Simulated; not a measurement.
# Al(100) / 4 layers LiH / Al(100) under bias, part 2 of 2

How does Al(100) / 4 layers LiH / Al(100) conduct as the bias rises, and where does the voltage fall?

unnamed code; plane-wave DFT, PBE+D3(BJ), PAW files; relaxation of a short slab with its lowest layers held (the session's first sound run).

So far. Step 2 (Relaxing the junction's middle): The largest force component on a free atom ends at 0.0087 eV/Å, under the tolerance of 0.03, after 9 steps.

## (3) The bias sweep

Bulk layers are now laid under and over the relaxed middle, so that the leads repeat exactly. The density is solved on a 7×7 mesh with one point along the slab's normal, since vacuum closes the cell; the transmission takes a finer 18×18 mesh, because tunnelling weighs small parts of the zone. The current is taken at 300 K, and the energy step of 0.036 eV resolves that Fermi function; the density is filled with the wider smearing of 0.1 eV, which the coarser mesh needs. The outer part of each lead acts as a reservoir.

This step: plane-wave DFT, PBE, PAW files; density and current solved under bias between two reservoirs (Landauer), middle relaxed in a short slab, bulk layers laid on.

System of this step: Al(100) / 4 layers LiH / Al(100). The cell holds 33 atoms: 25 Al, 4 H and 4 Li. Cell: a = 2.862 Å, b = 2.862 Å, c = 71.078 Å, α = 90.0°, β = 90.0°, γ = 90.0°. It derives from LiH and Al. Regions: left lead, 13 atoms (13 Al); barrier, 8 atoms (4 H and 4 Li); right lead, 12 atoms (12 Al). Vacuum lies along c.

File input.yaml:

```yaml
crystal:
  lattice:
    - [2.862347037, 0.0, 0.0]
    - [0.0, 2.862347037, 0.0]
    - [0.0, 0.0, 71.077836703]
  atoms:
    - { symbol: Al, position: [0.0, 0.0, 0.0984835826] }
    - { symbol: Al, position: [0.5, 0.5, 0.126959196] }
    - { symbol: Al, position: [0.0, 0.0, 0.1554348094] }
    - { symbol: Al, position: [0.5, 0.5, 0.1839104228] }
    - { symbol: Al, position: [0.0, 0.0, 0.2123860362] }
    - { symbol: Al, position: [0.5, 0.5, 0.2408616496] }
    - { symbol: Al, position: [0.0, 0.0, 0.269337263] }
    - { symbol: Al, position: [0.5, 0.5, 0.2978128764] }
    - { symbol: Al, position: [0.0, 0.0, 0.3262884899] }
    - { symbol: Al, position: [0.5, 0.5, 0.3547641033] }
    - { symbol: Al, position: [0.0, 0.0, 0.3832397167] }
    - { symbol: Al, position: [0.5, 0.5, 0.412673815] }
    - { symbol: Al, position: [0.0, 0.0, 0.4417462203] }
    - { symbol: H, position: [0.0, 0.0, 0.4731632498] }
    - { symbol: Li, position: [0.5, 0.5, 0.4728923864] }
    - { symbol: H, position: [0.5, 0.5, 0.5005909872] }
    - { symbol: Li, position: [0.0, 0.0, 0.5009041691] }
    - { symbol: H, position: [0.0, 0.0, 0.5281509792] }
    - { symbol: Li, position: [0.5, 0.5, 0.528042764] }
    - { symbol: H, position: [0.5, 0.5, 0.5555419123] }
    - { symbol: Li, position: [0.0, 0.0, 0.5560682408] }
    - { symbol: Al, position: [0.5, 0.5, 0.5875091694] }
    - { symbol: Al, position: [0.0, 0.0, 0.6167602833] }
    - { symbol: Al, position: [0.5, 0.5, 0.6452358967] }
    - { symbol: Al, position: [0.0, 0.0, 0.6737115101] }
    - { symbol: Al, position: [0.5, 0.5, 0.7021871236] }
    - { symbol: Al, position: [0.0, 0.0, 0.730662737] }
    - { symbol: Al, position: [0.5, 0.5, 0.7591383504] }
    - { symbol: Al, position: [0.0, 0.0, 0.7876139638] }
    - { symbol: Al, position: [0.5, 0.5, 0.8160895772] }
    - { symbol: Al, position: [0.0, 0.0, 0.8445651906] }
    - { symbol: Al, position: [0.5, 0.5, 0.873040804] }
    - { symbol: Al, position: [0.0, 0.0, 0.9015164174] }
kpoints:
  mp_grid: { grid: [7, 7, 1] }
hamiltonian:
  xc: pbe
scf:
  occupations: { method: fermi_dirac, width: 0.1 }
  max_iter: 80
output:
  current_voltage:
    leads: [[4, 6], [27, 29]]
    bias: [0.25, 0.5, 1.0]
    kmesh: [18, 18]
    de: 0.036
    electrode_ends: [12, 21]
  write_potential: true
  write_density: true
  volumetric_format: npy
  elf: true
```

Launch:

```bash
> dft run input.yaml --threads 8 --pin off --max-ram 14336MiB --backend cpu --events-out ev --progress --plain --runs-dir out
```

Numbers of over 12 decimals in the logs are rounded to 6 here.

Log:

```text
[...]
Crystal: 33 atoms, lattice volume = 582.343 Å³
Basis set: ecut = 420 eV, 11409 PW (Γ)
Bands: 79, of which v1, the nominal top of the filled ones, is band 46 counted from 1 (45 counted from 0)
Symmetry: 8 space group operations
[...]
k-points: 10 of 49
[...]
SCF iter   1: F=—  HF=-14321.651234 eV  |F-HF|=—  |Δ(HF+E_count)|=         —  Δρ=2.60e-3  dr2=3.37e0  ethr=1.77e-3  ⟨swp⟩=12.6  Hψ=5418  notcnv=0  defer=51
[...]
SCF iter   7: F=-14321.587202 eV  HF=-14321.587202 eV  |F-HF|=1.35e-8  |Δ(HF+E_count)|=   6.76e-8  Δρ=1.17e-6  dr2=2.78e-8  ethr=1.10e-10  ⟨swp⟩=22.8  Hψ=4604  notcnv=0
SCF 1 converged in 7 iterations: F = -14321.587202 eV  dr2 = 2.78e-8
[...]
bias +0 V, iteration  1: dr2 4.05e-2 eV, mean Fermi level 5.2150 eV
bias +0 V, iteration  2: dr2 6.58e-4 eV, mean Fermi level 5.2116 eV
bias +0 V, iteration  3: dr2 7.76e-5 eV, mean Fermi level 5.2106 eV
bias +0 V, iteration  4: dr2 3.53e-6 eV, mean Fermi level 5.2106 eV
bias +0 V, iteration  5: dr2 2.18e-7 eV, mean Fermi level 5.2104 eV
bias +0 V, iteration  6: dr2 7.86e-9 eV, mean Fermi level 5.2103 eV
bias +0.25 V, iteration  1: dr2 3.00e1 eV, mean Fermi level 5.2017 eV
bias +0.25 V, iteration  2: dr2 1.64e0 eV, mean Fermi level 5.2065 eV
bias +0.25 V, iteration  3: dr2 1.40e-2 eV, mean Fermi level 5.2069 eV
bias +0.25 V, iteration  4: dr2 5.26e-5 eV, mean Fermi level 5.2066 eV
bias +0.25 V, iteration  5: dr2 4.39e-6 eV, mean Fermi level 5.2066 eV
bias +0.25 V, iteration  6: dr2 8.94e-7 eV, mean Fermi level 5.2066 eV
bias +0.25 V, iteration  7: dr2 1.15e-7 eV, mean Fermi level 5.2066 eV
bias +0.25 V, iteration  8: dr2 5.07e-9 eV, mean Fermi level 5.2066 eV
bias +0.5 V, iteration  1: dr2 2.17e-4 eV, mean Fermi level 5.2028 eV
bias +0.5 V, iteration  2: dr2 1.47e-5 eV, mean Fermi level 5.2031 eV
bias +0.5 V, iteration  3: dr2 5.74e-7 eV, mean Fermi level 5.2032 eV
bias +0.5 V, iteration  4: dr2 2.50e-8 eV, mean Fermi level 5.2033 eV
bias +1 V, iteration  1: dr2 2.21e-3 eV, mean Fermi level 5.1968 eV
bias +1 V, iteration  2: dr2 2.17e-4 eV, mean Fermi level 5.1975 eV
bias +1 V, iteration  3: dr2 6.33e-6 eV, mean Fermi level 5.1978 eV
bias +1 V, iteration  4: dr2 2.70e-7 eV, mean Fermi level 5.1978 eV
bias +1 V, iteration  5: dr2 4.63e-8 eV, mean Fermi level 5.1979 eV
transmission: 236 of 2310 steps passed
transmission: 462 of 2310 steps passed
[...]
transmission: 2310 of 2310 steps passed
[...]
SCF converged after 7 iterations
Free energy (F): -14321.587202 eV
[...]
Internal energy: -14321.284046 eV  (E = F + TS)
E sigma→0 (E₀):  -14321.435624 eV
Entropy (-TS):   -0.303156 eV (-9.187 meV/atom)
Fermi energy:    5.220228 eV
[...]
--- Band table (eV; the first three rows and the last of 10) ---
  k-point 0: bands = [... 42 lower, 8.4800, 9.0438, 9.2309, 9.8952, 10.0306, 10.4726, 10.4812, 10.6497, ... 29 higher]
  k-point 1: bands = [... 42 lower, 7.0266, 7.1133, 7.2008, 7.4501, 7.5367, 7.6287, 7.7287, 7.9437, ... 29 higher]
  k-point 2: bands = [... 42 lower, 4.2611, 4.3527, 4.4672, 4.7553, 5.0153, 5.3382, 5.6932, 5.9454, ... 29 higher]
  k-point 9: bands = [... 42 lower, 4.4007, 4.5937, 4.6294, 4.6698, 5.0067, 5.0809, 5.1173, 5.2877, ... 29 higher]
--- Current–voltage curve ---
  leads      : [4, 6] from 7.00 to 27.24 and [27, 29] from 43.84 to 64.08 Å, reservoirs outside 19.88 and 51.20
  electrodes : end at 31.40 and 41.76 Å
  density    : 127 bands, filled at a thermal energy of 1.000e-1 eV; current at 300 K
  bias (V)   current (A)   every other point   every other energy   edges, levels   drop (V)   electrons moved   misfit (meV)   iterations
        +0      0.0000e0            0.0000e0             0.0000e0        0.0000e0     +0.000            0.00e0           17.2   6
     +0.25     3.3870e-7           3.2030e-7            3.3873e-7      8.0612e-12     +0.245           2.37e-3           17.2   8
      +0.5     6.8200e-7           6.9006e-7            6.8203e-7      6.6934e-10     +0.489           4.71e-3           17.6   4
        +1     1.3934e-6           1.3170e-6            1.3928e-6      6.4488e-11     +0.982           9.45e-3           19.1   5
  At 0 V the conductance is 1.3897e-6 S, 1.6962e13 S/m².
```

It took 4.2 min on 8 threads of Arm Neoverse V1, shared host; peak memory 3.1 GiB.

This step gave:

```yaml
free_energy: -14321.5872 eV
energy_at_zero_smearing: -14321.4356 eV
fermi_energy: 5.220 eV
conductance_at_0_v: 1.70e13 S/m²
conductance_at_0_v_per_cell: 0.01794 G₀
current_at_0p25_v: 3.39e-7 A
voltage_drop_at_0p25_v: 0.2447 V
current_at_0p5_v: 6.82e-7 A
voltage_drop_at_0p5_v: 0.4891 V
current_at_1_v: 1.39e-6 A
voltage_drop_at_1_v: 0.9820 V
cell_area: 8.193 Å²
i_v_at_the_lowest_positive_bias_per_cell: 0.01749 G₀
```

Cell area 8.193 Å². The current through one cell, I by bias:

```
bias (V)  current through one cell, I (μA)
   0.000                                 0
   0.250                             0.339
   0.500                             0.682
   1.000                              1.39
```

Curves for up to five of the biases; the window between the two Fermi levels is ±V/2. Transmission per spin, zone mean against energy, zero at the mean Fermi level; read off at these points:

```
energy (eV)     0 V  0.25 V   0.5 V      1 V
     -0.792       -       -       -  0.00617
     -0.720       -       -       -  0.00737
     -0.648       -       -       -   0.0122
     -0.540       -       -  0.0132   0.0124
     -0.468       -       -  0.0147   0.0130
     -0.396       -  0.0155  0.0186   0.0143
     -0.324       -  0.0171  0.0160   0.0168
     -0.252  0.0192  0.0158  0.0163   0.0148
     -0.216  0.0399  0.0188  0.0175   0.0176
     -0.144  0.0177  0.0163  0.0164   0.0191
     -0.072  0.0180  0.0180  0.0175   0.0171
      0.000  0.0172  0.0170  0.0172   0.0182
      0.072  0.0190  0.0174  0.0174   0.0175
      0.144  0.0427  0.0190  0.0176   0.0228
      0.252  0.0221  0.0232  0.0189   0.0199
      0.324       -  0.0207  0.0199   0.0188
      0.396       -  0.0213  0.0217   0.0192
      0.468       -       -  0.0215   0.0200
      0.540       -       -  0.0222   0.0212
      0.648       -       -       -   0.0232
      0.720       -       -       -   0.0240
      0.792       -       -       -   0.0252
```

Open channels of the leads at 0 V, zone mean against energy, zero at the Fermi level:

```
energy (eV)  channels left  channels right
     -0.288           1.53            1.53
     -0.252           1.53            1.53
     -0.216           1.56            1.56
     -0.180           1.55            1.55
     -0.144           1.58            1.58
     -0.108           1.58            1.58
     -0.072           1.56            1.56
     -0.036           1.68            1.68
      0.000           1.71            1.71
      0.036           1.73            1.73
      0.072           1.69            1.69
      0.108           1.71            1.71
      0.144           1.69            1.71
      0.180           1.68            1.68
      0.216           1.70            1.75
      0.252           1.77            1.77
      0.288           1.80            1.80
```

Table of Hartree potential energy less that at 0 V, planar mean by z:

```
z (Å)  0.25 V (eV)  0.5 V (eV)  1 V (eV)
    0     -0.00478     -0.0127   -0.0303
    2       0.0418      0.0821     0.163
    4       0.0881       0.176     0.354
    6        0.120       0.241     0.485
    8        0.121       0.243     0.487
   10        0.121       0.242     0.486
   12        0.121       0.241     0.485
   14        0.120       0.241     0.484
   16        0.120       0.240     0.483
   18        0.120       0.240     0.482
   20        0.120       0.240     0.482
   22        0.120       0.240     0.482
   24        0.119       0.239     0.480
   26        0.120       0.240     0.481
   28        0.119       0.238     0.477
   30        0.120       0.240     0.481
   32        0.123       0.245     0.491
   34       0.0883       0.176     0.352
   36       0.0226      0.0457    0.0897
   38      -0.0484     -0.0957    -0.194
   40       -0.107      -0.213    -0.427
   42       -0.126      -0.252    -0.504
   44       -0.126      -0.251    -0.502
   46       -0.126      -0.251    -0.502
   48       -0.126      -0.252    -0.505
   50       -0.126      -0.250    -0.502
   52       -0.124      -0.247    -0.495
   54       -0.125      -0.250    -0.499
   56       -0.129      -0.256    -0.511
   58       -0.130      -0.260    -0.518
   60       -0.130      -0.258    -0.514
   62       -0.128      -0.255    -0.507
   64       -0.127      -0.254    -0.504
   66       -0.118      -0.240    -0.488
   68      -0.0756      -0.157    -0.326
   70      -0.0298     -0.0637    -0.135
```

Electrostatic potential energy in the ca plane at fractional y = 0.000, with atoms of Al and H and Li within 0.2 Å of it. With pseudopotentials it is smooth inside the atoms' cores, unlike the true potential.

Ten even steps from '0' (-23 eV) to '9' (7 eV), each cell a mean:
```
89999635644899998446537983499510289725984004
99999853347999999643358999999865799999997557
99999986678999999876689999999998999999999889
99999998899999999998899999999999999999999999
99999988789999999988889999999999999999999999
99999864458999999754468999999987899999998778
99999734435899998534447996799731589868996225
89999636744899998457636960188500189503983002
```
Columns run along c (16.0 Å, from fractional 0.34 to 0.57 of the cell; values clipped at the 3rd and 97th percentile), rows up along a (2.9 Å). Atoms in or near the plane, at fractional coordinates: Al at (0.38, 0.00), Al at (0.44, 0.00), H at (0.47, 0.00), Li at (0.50, 0.00), H at (0.53, 0.00), Li at (0.56, 0.00).

Valence density in the ca plane at fractional y = 0.000, with atoms of Al and H and Li within 0.2 Å of it. It is the smooth field of the valence electrons, not physical close to the nuclei.

Ten steps, logarithmic in the rise over the least value, from '0' (0.1 e/Å³) to '9' (7.3 e/Å³), each cell a mean:
```
23454216872135531178710011112100122111122101
12332101320123321023200111112221222111122212
11111000000001100000000112222222222222222222
00000000000000000000000122222222222222222222
00000000000000000000000122222222222222222222
11221000100012210001000111222222222211222222
22443104651124431057500011112211122111122111
23564217983136641289810011112100022111121000
```
Columns run along c (16.0 Å, from fractional 0.46 to 0.68 of the cell), rows up along a (2.9 Å). Atoms in or near the plane, at fractional coordinates: H at (0.47, 0.00), Li at (0.50, 0.00), H at (0.53, 0.00), Li at (0.56, 0.00), Al at (0.62, 0.00), Al at (0.67, 0.00).

ELF in the ca plane at fractional y = 0.000, with atoms of Al and H and Li within 0.2 Å of it. It is the smooth field of the valence electrons, not physical close to the nuclei.

Ten even steps from '0' (0.30 × 1e-1) to '9' (10.00 × 1e-1), each cell a mean:
```
42223420004432234301025699993079318999921882
43334552245543345542354479982001006999710110
55555565566555555567764235531000002565200000
55555556665556655567763111100000000111000000
55555566665555555567763112210000001232100000
54445554456544445555564358861000004888510000
43234530025432234410134589993035117999820450
42123411203421224203125799994189508999923994
```
Columns run along c (16.0 Å, from fractional 0.34 to 0.57 of the cell), rows up along a (2.9 Å). Atoms in or near the plane, at fractional coordinates: Al at (0.38, 0.00), Al at (0.44, 0.00), H at (0.47, 0.00), Li at (0.50, 0.00), H at (0.53, 0.00), Li at (0.56, 0.00).

The biased cycles converged, and the potential of a lead differs from one period to the next by at most 19 meV, within some hundredths of an eV as wanted.

By hand: at 1 V the transmission averages 0.0179 per spin between −V/2 and V/2, so I ≈ G0 T V = 7.748×10⁻⁵ S × 0.0179 × 1 V = 1.4e-6 A, against 1.4e-6 A from the program's sum.

## (4) Slope of the curve

This step: plane-wave DFT, PBE, PAW files; density and current solved under bias between two reservoirs (Landauer), differences of the sweep.

Table of dI/dV by differences by bias:

```
bias (V)  dI/dV by differences (G0 a cell)
   0.125                            0.0175
   0.375                            0.0177
   0.750                            0.0184
```

## (5) What came out

| Item | Value |
| --- | --- |
| conductance at 0 V | 1.7e13 S/m² |
| current density at 0.25 V | 4.13e12 A/m² |
| current density at 0.5 V | 8.32e12 A/m² |
| current density at 1 V | 1.70e13 A/m² |
| voltage drop at 1 V | 0.982 V |

**Reading.** The junction passes 1.7e13 A/m² at 1 V and has a conductance of 1.7e13 S/m² at 0 V. With 0.018 G0 per surface cell the junction is in the tunnelling regime. 98.2 % of the bias falls between the cuts in the two leads at 1 V, the rest at the reservoirs. I/V changes by a factor of 1.0 from 0.25 to 1 V: the curve is close to ohmic. On every other k-point the current differs by up to 5.5 % (at 1 V), a sign, though no proof, that the mesh serves. A semilocal functional makes the barrier's gap too small, which is expected to leave the current too high. The LiH is strained by -0.86 % in plane.

[Logs are printed without paths, hosts, clocks, repeated set-up lines and the standing remarks that a program may print on its own settings, such as how far it seeks lower states.]

[Hosts, paths, dates, database ids (printed as entryN), source tags and the programs' standing remarks are cut or masked in the printed files.]
